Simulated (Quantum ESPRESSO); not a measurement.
# Core-hole calculation of the Zn K edge in ZnGeO3 (R-3)

Aim: the near-edge shape at the Zn K edge of ZnGeO3 (R-3), and what the core hole does to it.

Calculated with Quantum ESPRESSO 7.5; X-ray absorption near-edge structure, plane-wave PAW PBEsol, one-electron final states by a Lanczos continued fraction.

## (1) The starting structure

It takes space group R-3 (No. 148, trigonal). Conventional cell: a = 5.045 Å, b = 5.045 Å, c = 14.083 Å, α = 90.00°, β = 90.00°, γ = 120.00°. Nearest to Ge lie 6 O at 1.90 to 1.96 Å. Nearest to Zn lie 6 O at 2.02 to 2.34 Å. O has 2 Ge at 1.90 to 1.96 Å and 2 Zn at 2.02 to 2.34 Å nearest. Farther neighbours and most contacts between anions are not listed.

## (2) The field without a hole

The ground state comes first: it tells whether the system has a gap, which decides how the excited electron is treated.

Input file scf.in:

```
&control
   calculation='scf', prefix='x', pseudo_dir='../pp', outdir='tmp', tprnfor=.true.
/
&system
   ibrav=0, nat=10, ntyp=4, nbnd=42
   ecutwfc=62, ecutrho=400
   occupations='smearing', smearing='mv', degauss=0.015
/
&electrons
   conv_thr=1.0e-07, electron_maxstep=120
   mixing_beta=0.5
/
ATOMIC_SPECIES
Ge 1.0 Ge.pbesol-n-kjpaw.UPF
Zn3 1.0 Zn.pbesol-dn-kjpaw.UPF
Zn 1.0 Zn.pbesol-dn-kjpaw.UPF
O 1.0 O.pbesol-n-kjpaw.UPF
CELL_PARAMETERS angstrom
  2.52268798 1.45647459 4.69420098
  -2.52268798 1.45647459 4.69420098
  0.00000000 -2.91294917 4.69420098
ATOMIC_POSITIONS crystal
Ge   0.84365300 0.84365300 0.84365300
Ge   0.15634700 0.15634700 0.15634700
Zn3  0.63163300 0.63163300 0.63163300
Zn   0.36836700 0.36836700 0.36836700
O    0.21418200 0.95362800 0.56093300
O    0.56093300 0.21418200 0.95362800
O    0.95362800 0.56093300 0.21418200
O    0.43906700 0.78581800 0.04637200
O    0.78581800 0.04637200 0.43906700
O    0.04637200 0.43906700 0.78581800
K_POINTS automatic
7 7 7 0 0 0
```

Input file Ge.pbesol-n-kjpaw.ld1.in:

```
&input
   title='Ge', zed=32., rel=1, iswitch=3, dft='PBESOL',
   config='[Ar] 4s2 4p2 3d10 4d-1'
/
&inputp
   file_pseudopw='Ge.pbesol-n-kjpaw.UPF', author='',
   lpaw=.true.,
   pseudotype=3,
   lloc=2,
   which_augfun='PSQ',
   rmatch_augfun_nc=.true.,
   nlcc=.true.,
   new_core_ps=.true.,
   rcore=1.8,
   tm=.true.,
   lgipaw_reconstruction=.true., use_paw_as_gipaw=.true.
/
5
4S  1  0  2.00  0.00  1.50  1.70  0.0
4S  1  0  0.00  0.30  1.50  1.70  0.0
4P  2  1  2.00  0.00  1.50  2.00  0.0
4P  2  1  0.00  0.30  1.50  2.00  0.0
4D  3  2 -2.00  0.50  2.20  2.20  0.0
```

Input file Zn.pbesol-dn-kjpaw.ld1.in:

```
&input
   title='Zn', zed=30., rel=1, iswitch=3, dft='PBESOL',
   config='[Ar] 4s2 4p0.3 3d9.7'
/
&inputp
   file_pseudopw='Zn.pbesol-dn-kjpaw.UPF', author='',
   lpaw=.true.,
   pseudotype=3,
   lloc=-1,
   rcloc=1.9,
   which_augfun='PSQ',
   rmatch_augfun_nc=.true.,
   nlcc=.true.,
   new_core_ps=.true.,
   rcore=1.0,
   tm=.true.,
   lgipaw_reconstruction=.true., use_paw_as_gipaw=.true.
/
6
4S  1  0  2.00  0.00  1.20  2.20  0.0
4S  1  0  0.00  6.10  1.20  2.20  0.0
4P  2  1  0.30  0.00  1.20  2.20  0.0
4P  2  1  0.00  6.30  1.20  2.20  0.0
3D  3  2  9.70  0.00  1.20  1.70  0.0
3D  3  2  0.00 -0.80  1.20  1.70  0.0
```

Input file O.pbesol-n-kjpaw.ld1.in:

```
&input
   title='O', zed=8., rel=1, iswitch=3, dft='PBESOL',
   config='[He] 2s2 2p4'
/
&inputp
   file_pseudopw='O.pbesol-n-kjpaw.UPF', author='',
   lpaw=.true.,
   pseudotype=3,
   lloc=-1,
   rcloc=1.1,
   which_augfun='PSQ',
   rmatch_augfun_nc=.true.,
   nlcc=.true.,
   new_core_ps=.true.,
   rcore=0.7,
   tm=.true.,
   lgipaw_reconstruction=.true., use_paw_as_gipaw=.true.
/
4
2S  1  0  2.00  0.00  1.00  1.30  0.0
2S  1  0  0.00  1.00  1.00  1.30  0.0
2P  2  1  4.00  0.00  0.90  1.35  0.0
2P  2  1  0.00  0.05  0.90  1.35  0.0
```

Started as:

```
> OMP_NUM_THREADS=1 mpirun --oversubscribe --bind-to none -np 4 pw.x -nk 4 -in scf.in > scf.out
```

What it wrote:

```text
     [... banner and references ...]
using ibrav=0 with symmetry is DISCOURAGED, use correct ibrav instead

     G-vector sticks info
     --------------------

     Using Slab Decomposition

     bravais-lattice index     =            0
     lattice parameter (alat)  =      10.4399  a.u.
     unit-cell volume          =     698.3546 (a.u.)^3
     number of atoms/cell      =           10
     number of atomic types    =            4
     number of electrons       =        68.00
     number of Kohn-Sham states=           42
     kinetic-energy cutoff     =      62.0000  Ry
     charge density cutoff     =     400.0000  Ry
     scf convergence threshold =      1.0E-07
     mixing beta               =       0.5000
     number of iterations used =            8  plain     mixing
     Exchange-correlation= SLA  PW   PSX  PSC
                           (   1   4  10   8   0   0   0)

     celldm(1)=  10.439911  celldm(2)=   0.000000  celldm(3)=   0.000000
     celldm(4)=   0.000000  celldm(5)=   0.000000  celldm(6)=   0.000000

     crystal axes: (cart. coord. in units of alat)
               a(1) = (   0.456631   0.263636   0.849696 )
               a(2) = (  -0.456631   0.263636   0.849696 )
               a(3) = (   0.000000  -0.527272   0.849696 )

     reciprocal axes: (cart. coord. in units 2 pi/alat)
               b(1) = (  1.094975  0.632184  0.392297 )
               b(2) = ( -1.094975  0.632184  0.392297 )
               b(3) = (  0.000000 -1.264369  0.392297 )

     PseudoPot. #1 for Ge:     Pseudo is Projector augmented-wave + core cor, Zval =  4.0

     PseudoPot. #2 for Zn:     Pseudo is Projector augmented-wave + core cor, Zval = 12.0

     PseudoPot. #3 for Zn:     Pseudo is Projector augmented-wave + core cor, Zval = 12.0

     ../pp/O.pbesol-n-kjpaw.UPF
     Pseudo is Projector augmented-wave + core cor, Zval =  6.0
     Shape of augmentation charge: PSQ
     Using radial grid of 1095 points,  4 beta functions with:
                l(1) =   0
                l(2) =   0
                l(3) =   1
                l(4) =   1
     Q(r) pseudized with 0 coefficients

     atomic species   valence    mass     pseudopotential
     Ge                4.00     1.00000     Ge( 1.00)
     Zn3              12.00     1.00000     Zn( 1.00)
     Zn               12.00     1.00000     Zn( 1.00)
     O                 6.00     1.00000     O ( 1.00)

      3 Sym. Ops. (no inversion) found

   Cartesian axes

     site n.     atom                  positions (alat units)
         1        Ge     tau(   1) = (   0.0000000   0.0000000   2.1505466  )
         2        Ge     tau(   2) = (   0.0000000   0.0000000   0.3985424  )
         3        Zn3    tau(   3) = (  -0.0000000   0.0000000   1.6100888  )
         4        Zn     tau(   4) = (   0.0000000   0.0000000   0.9390003  )
         5        O      tau(   5) = (  -0.3376541   0.0121125   1.4689066  )
         6        O      tau(   6) = (   0.1583373  -0.2984733   1.4689066  )
         7        O      tau(   7) = (   0.1793168   0.2863608   1.4689066  )
         8        O      tau(   8) = (  -0.1583373   0.2984733   1.0801824  )
         9        O      tau(   9) = (   0.3376541  -0.0121125   1.0801824  )
        10        O      tau(  10) = (  -0.1793168  -0.2863608   1.0801824  )

     number of k points=    60  Marzari-Vanderbilt smearing, width (Ry)=  0.0150
                       cart. coord. in units 2pi/alat
        k(    1) = (   0.0000000   0.0000000   0.0000000), wk =   0.0058309
        k(    2) = (   0.0000000  -0.1806241   0.0560424), wk =   0.0349854
        k(    3) = (   0.0000000  -0.3612482   0.1120849), wk =   0.0349854
        k(    4) = (   0.0000000  -0.5418723   0.1681273), wk =   0.0349854
        k(    5) = (  -0.1564251  -0.0903121   0.1120849), wk =   0.0349854
[...]
k(   58) = (   0.6257003  -0.1806241   0.2241697), wk =   0.0349854
[...]
per-process dynamical memory:   148.3 Mb

     Self-consistent Calculation

     iteration #  1     ecut=    62.00 Ry     beta= 0.50
     Davidson diagonalization with overlap
     ethr =  1.00E-02,  avg # of iterations =  2.0

     total energy              =   -1050.15689926 Ry
     estimated scf accuracy    <       2.08139752 Ry

     iteration #  2     ecut=    62.00 Ry     beta= 0.50
     Davidson diagonalization with overlap
     ethr =  3.06E-03,  avg # of iterations =  2.6

     total energy              =   -1050.99112440 Ry
     estimated scf accuracy    <       0.15647351 Ry

     iteration #  3     ecut=    62.00 Ry     beta= 0.50
     Davidson diagonalization with overlap
     ethr =  2.30E-04,  avg # of iterations =  7.7

     total energy              =   -1051.08555486 Ry
     estimated scf accuracy    <       0.11764673 Ry

     iteration #  4     ecut=    62.00 Ry     beta= 0.50
     Davidson diagonalization with overlap
     ethr =  1.73E-04,  avg # of iterations =  2.9

     total energy              =   -1051.12132967 Ry
     estimated scf accuracy    <       0.00505704 Ry

     iteration #  5     ecut=    62.00 Ry     beta= 0.50
     Davidson diagonalization with overlap
     c_bands:  1 eigenvalues not converged
     c_bands:  1 eigenvalues not converged
     c_bands:  1 eigenvalues not converged
     c_bands:  1 eigenvalues not converged
     ethr =  7.44E-06,  avg # of iterations = 15.4

     total energy              =   -1051.11569717 Ry
     estimated scf accuracy    <       0.12535409 Ry

[...]
c_bands:  1 eigenvalues not converged
[...]
total energy              =   -1051.12374951 Ry
[...]
iteration # 13     ecut=    62.00 Ry     beta= 0.50
     Davidson diagonalization with overlap
     ethr =  1.57E-09,  avg # of iterations =  1.6

     total energy              =   -1051.12374955 Ry
     estimated scf accuracy    <       0.00000053 Ry

     iteration # 14     ecut=    62.00 Ry     beta= 0.50
     Davidson diagonalization with overlap
     ethr =  7.77E-10,  avg # of iterations =  2.1

     total energy              =   -1051.12374961 Ry
     estimated scf accuracy    <       0.00000013 Ry

     iteration # 15     ecut=    62.00 Ry     beta= 0.50
     Davidson diagonalization with overlap
     ethr =  1.88E-10,  avg # of iterations =  4.5

     End of self-consistent calculation

          k = 0.0000 0.0000 0.0000 (  5735 PWs)   bands (ev):

   -12.3429 -10.0135  -9.9546  -9.9546  -9.3116  -9.3116  -1.5923  -0.5038
     1.3596   1.3596   1.6617   1.8987   1.8987   2.6463   2.6463   2.7518
     2.7518   2.9731   3.1042   3.1042   3.3038   3.9307   3.9590   3.9590
     4.1096   5.9720   5.9720   6.0113   6.0113   6.6827   6.6827   6.7054
     6.8150   6.8150   8.9419  12.6107  13.4483  14.6751  16.2546  16.5037
    16.5037  17.0839

     [... bands of 59 further k-points ...]

     the Fermi energy is     8.1222 ev

!    total energy              =   -1051.12374966 Ry
     total all-electron energy =    -16468.958620 Ry
     estimated scf accuracy    <          2.0E-09 Ry
     smearing contrib. (-TS)   =       0.00000000 Ry
     internal energy E=F+TS    =   -1051.12374966 Ry

     The total energy is F=E-TS. E is the sum of the following terms:
     one-electron contribution =    -180.14795192 Ry
     hartree contribution      =     155.23032323 Ry
     xc contribution           =    -151.09576955 Ry
     ewald contribution        =    -334.71463392 Ry
     one-center paw contrib.   =    -540.39571749 Ry

     convergence has been achieved in  15 iterations

     Forces acting on atoms (cartesian axes, Ry/au):

     atom    1 type  1   force =    -0.00000000    0.00000000   -0.00523330
     atom    2 type  1   force =     0.00000000   -0.00000000    0.00523147
     atom    3 type  2   force =    -0.00000000   -0.00000000   -0.00338962
     atom    4 type  3   force =     0.00000000   -0.00000000    0.00339399
     atom    5 type  4   force =     0.01275556    0.00718636    0.01581470
     atom    6 type  4   force =    -0.01260135    0.00745346    0.01581470
     atom    7 type  4   force =    -0.00015421   -0.01463982    0.01581470
     atom    8 type  4   force =     0.01260045   -0.00745390   -0.01581555
     atom    9 type  4   force =    -0.01275550   -0.00718536   -0.01581555
     atom   10 type  4   force =     0.00015504    0.01463927   -0.01581555

     Total force =     0.053521     Total SCF correction =     0.000029

     XML data file, charge density, pseudopotentials, collected wavefunctions

=------------------------------------------------------------------------------=
   JOB DONE.
=------------------------------------------------------------------------------=
```

The job ended after 1.8 min (4 MPI ranks of Intel Xeon 6975P-C (Granite Rapids), shared host; peak memory 0.26 GiB).

Absorbing atoms carry a label of their own (element plus a letter or digit), as the spectrum program needs them as separate species.

The mesh shows a gap of 1.96 eV, so the hole is first treated in a charged cell, without the excited electron.

## (3) Spectrum without a core hole, Zn atom 3

Without a hole the spectrum is the empty density of states of the right symmetry on the absorber, weighted by matrix elements. It needs only the small cell and serves as the baseline.

The absorber has 3 O at 2.02 Å and 3 O at 2.34 Å (6-fold, site symmetry 3).

Input file xspectra.in:

```
&input_xspectra
   calculation='xanes_dipole', edge='K'
   prefix='x', outdir='tmp', xiabs=2, xe0=7.9609
   xonly_plot=.false., x_save_file='xanes.sav'
   xniter=3000, xcheck_conv=20, xerror=0.005
   xcoordcrys=.false., xepsilon(1)=1, xepsilon(2)=0, xepsilon(3)=0
/
&plot
   xnepoint=413, xemin=-10, xemax=45, terminator=.true., cut_occ_states=.true.
   xgamma=0.4
/
&pseudos
   filecore='../Zn.wfc'
/
&cut_occ
   cut_desmooth=0.1, cut_stepl=0.05, cut_stepu=0.05, cut_ierror=1e-5
/
4 4 4 0 0 0
```

Started as:

```
> OMP_NUM_THREADS=1 mpirun --oversubscribe --bind-to none -np 4 xspectra.x -nk 4 -in xspectra.in > xspectra.out
```

What it wrote:

```text
     [... banner and references ...]
Reading input_file

     calculation: xanes_dipole

     xepsilon  [cartesian coordinates]:   1.000000   0.000000   0.000000

     xonly_plot: FALSE
        => complete calculation: Lanczos + spectrum plot

     filecore (core-wavefunction file): ../Zn.wfc

     main plot parameters:
        cut_occ_states: TRUE
        gamma_mode:  constant
        -> using xgamma [eV]:  0.40
        xemin [eV]: -10.00
        xemax [eV]:  45.00
        xnepoint:  413
        xe0 [eV]:   7.960900 (energy zero read in input file)

[...]
Results of STEP 1 successfully written in x_save_file
     x_save_file name:
     ->  xanes.sav
     x_save_file version:  2

     ... End STEP 1 ...

     ... Begin STEP 2 ...

     The spectrum is calculated using the following parameters:
        xe0 [eV]:    7.9609
        the occupied states are elimintate from the spectrum
        xemin [eV]: -10.00
        xemax [eV]:  45.00
        xnepoint:  413
        constant broadening parameter [eV]:    0.400
        Core level energy [eV]:  -9659.
         (from electron binding energy of neutral atoms in X-ray data booklet)

     Cross-section successfully written in xanes.dat

     ... End STEP 2 ...

                                END JOB XSpectra
```

The job ended after 67 s (4 MPI ranks; peak memory 0.18 GiB; 4.4 min of CPU time).

The core hole lives too briefly for so narrow a line (tabulated full width 1.7 eV). The run keeps xgamma small, and the tables are broadened afterwards: Lorentzian half width 0.83 eV up to 4 eV, rising linearly to 1.75 eV at 25 eV (not a setting of the program: the run's 0.4 eV curve was folded afterwards with a further Lorentzian).

The Zn K spectrum, Zn atom 3, no core hole (energy from the lowest empty level; intensity scaled to a mean of 1 over the first 20 eV; folded afterwards to Lorentzian half width 0.83 eV up to 4 eV, rising linearly to 1.75 eV at 25 eV; the points at xe0, where the cut of filled states can leave a spike, are interpolated; polarised curves are means over the symmetry-equivalent atoms):

```
E (eV)  isotropic  ε ⊥ c  ε ∥ c
  -2.0       0.06   0.06   0.06
  -1.5       0.06   0.06   0.07
  -1.0       0.07   0.07   0.08
  -0.5       0.08   0.07   0.08
   0.0       0.09   0.08   0.09
   0.5       0.10   0.09   0.11
   1.0       0.11   0.11   0.12
   1.5       0.13   0.12   0.14
   2.0       0.16   0.15   0.17
   2.5       0.19   0.18   0.21
   3.0       0.25   0.23   0.27
   3.5       0.30   0.28   0.34
   4.0       0.32   0.29   0.39
   4.5       0.35   0.31   0.45
   5.0       0.41   0.35   0.54
   5.5       0.53   0.44   0.71
   6.0       0.71   0.57   0.98
   6.5       0.88   0.71   1.23
   7.0       1.01   0.84   1.37
   7.5       1.13   0.99   1.43
   8.0       1.28   1.18   1.49
   8.5       1.45   1.39   1.55
   9.0       1.59   1.58   1.61
   9.5       1.72   1.72   1.72
  10.0       1.82   1.80   1.85
  10.5       1.82   1.78   1.90
  11.0       1.69   1.65   1.78
  11.5       1.49   1.45   1.55
  12.0       1.30   1.28   1.33
  12.5       1.21   1.21   1.22
  13.0       1.23   1.24   1.20
  13.5       1.28   1.32   1.21
  14.0       1.33   1.41   1.16
  14.5       1.34   1.47   1.09
  15.0       1.33   1.48   1.05
  15.5       1.30   1.44   1.03
  16.0       1.28   1.40   1.03
  16.5       1.26   1.37   1.03
  17.0       1.23   1.32   1.05
  17.5       1.19   1.25   1.08
  18.0       1.16   1.19   1.11
  18.5       1.15   1.16   1.13
  19.0       1.15   1.15   1.14
  19.5       1.14   1.15   1.11
  20.0       1.11   1.14   1.06
  20.5       1.07   1.10   1.00
  21.0       1.02   1.06   0.94
  21.5       0.97   1.02   0.89
  22.0       0.94   0.99   0.83
  22.5       0.91   0.98   0.78
  23.0       0.89   0.97   0.73
  23.5       0.88   0.97   0.69
  24.0       0.87   0.97   0.66
  24.5       0.86   0.97   0.64
  25.0       0.86   0.98   0.63
  25.5       0.88   1.00   0.63
  26.0       0.89   1.02   0.64
  26.5       0.91   1.04   0.65
  27.0       0.93   1.05   0.67
  27.5       0.93   1.05   0.70
  28.0       0.93   1.03   0.73
  28.5       0.93   1.01   0.77
  29.0       0.92   0.98   0.81
  29.5       0.91   0.95   0.84
  30.0       0.90   0.93   0.86
  30.5       0.90   0.90   0.89
  31.0       0.90   0.88   0.93
  31.5       0.90   0.87   0.97
  32.0       0.90   0.86   1.00
```

Main maxima below 30 eV (height): 10.2 eV (1.83) and 14.5 eV (1.34). A K edge sees empty p states on the absorber.

## (4) Cell without a hole, the energy reference

The photon energy needs a difference of total energies, so the cell and mesh of the coming hole run are first run without a hole.

Input file scf.in:

```
&control
   calculation='scf', prefix='x', pseudo_dir='../pp', outdir='tmp', tprnfor=.true.
/
&system
   ibrav=0, nat=10, ntyp=3, nbnd=38
   ecutwfc=62, ecutrho=400
   occupations='fixed'
/
&electrons
   conv_thr=1.0e-07, electron_maxstep=120
   mixing_beta=0.5
/
ATOMIC_SPECIES
Ge 1.0 Ge.pbesol-n-kjpaw.UPF
Zn 1.0 Zn.pbesol-dn-kjpaw.UPF
O 1.0 O.pbesol-n-kjpaw.UPF
CELL_PARAMETERS angstrom
  5.04537596 0.00000000 0.00000000
  -2.52268798 -4.36942376 0.00000000
  0.00000000 2.91294917 -4.69420098
ATOMIC_POSITIONS crystal
Ge   0.15634700 0.31269400 0.46904100
Ge   0.84365300 0.68730600 0.53095900
Zn   0.36836700 0.73673400 0.10510100
Zn   0.63163300 0.26326600 0.89489900
O    0.04637200 0.83219000 0.27125700
O    0.78581800 0.22488500 0.27125700
O    0.43906700 0.48543900 0.27125700
O    0.21418200 0.77511500 0.72874300
O    0.95362800 0.16781000 0.72874300
O    0.56093300 0.51456100 0.72874300
K_POINTS automatic
5 5 5 0 0 0
```

Started as:

```
> OMP_NUM_THREADS=1 mpirun --oversubscribe --bind-to none -np 4 pw.x -nk 4 -in scf.in > scf.out
```

What it wrote:

```text
     [... banner and references ...]
[banner, memory and clock lines left out]
using ibrav=0 with symmetry is DISCOURAGED, use correct ibrav instead

     G-vector sticks info

     bravais-lattice index     =            0
     lattice parameter (alat)  =       9.5344  a.u.
     unit-cell volume          =     698.3546 (a.u.)^3
     number of atoms/cell      =           10
     number of atomic types    =            3
     number of electrons       =        68.00
[...]
Forces acting on atoms (cartesian axes, Ry/au):

     atom    1 type  1   force =     0.00000000   -0.00000000   -0.00523173
     atom    2 type  1   force =     0.00000000    0.00000000    0.00523173
     atom    3 type  2   force =     0.00000000   -0.00000000   -0.00341559
[...]
atom    9 type  3   force =    -0.01280952   -0.00722134   -0.01616639
     atom   10 type  3   force =     0.00015090    0.01470404   -0.01616639

     Total force =     0.054255     Total SCF correction =     0.000337

     XML data file, charge density, pseudopotentials, collected wavefunctions
[key lines of the parts left out:]
!    total energy              =   -1051.12372266 Ry
convergence has been achieved in  10 iterations
```

Run time: 30 s. Hardware: 4 MPI ranks; peak memory 0.22 GiB; 2 min of CPU time.

Reference energy: -224071.597 eV with the cores included.

(Continued in part 2 of 4.)

[Banner, clock and machine lines of the logs are left out without a mark of their own.]

[Logs are printed without paths, hosts, clocks, repeated set-up lines and the standing remarks that a program may print on its own settings, such as how far it seeks lower states.]

[Hosts, paths, dates, database ids (printed as entryN), source tags and the programs' standing remarks are cut or masked in the printed files.]

[Lists of maxima count a maximum above −3 eV only where it reaches 4 % of the highest in the window and stands out from its surroundings by 2 % of it (1.5 % where it reaches 55 %); shoulders and weaker maxima are passed over, and of the rest the first, up to two pre-edge ones and the few strongest are named.]
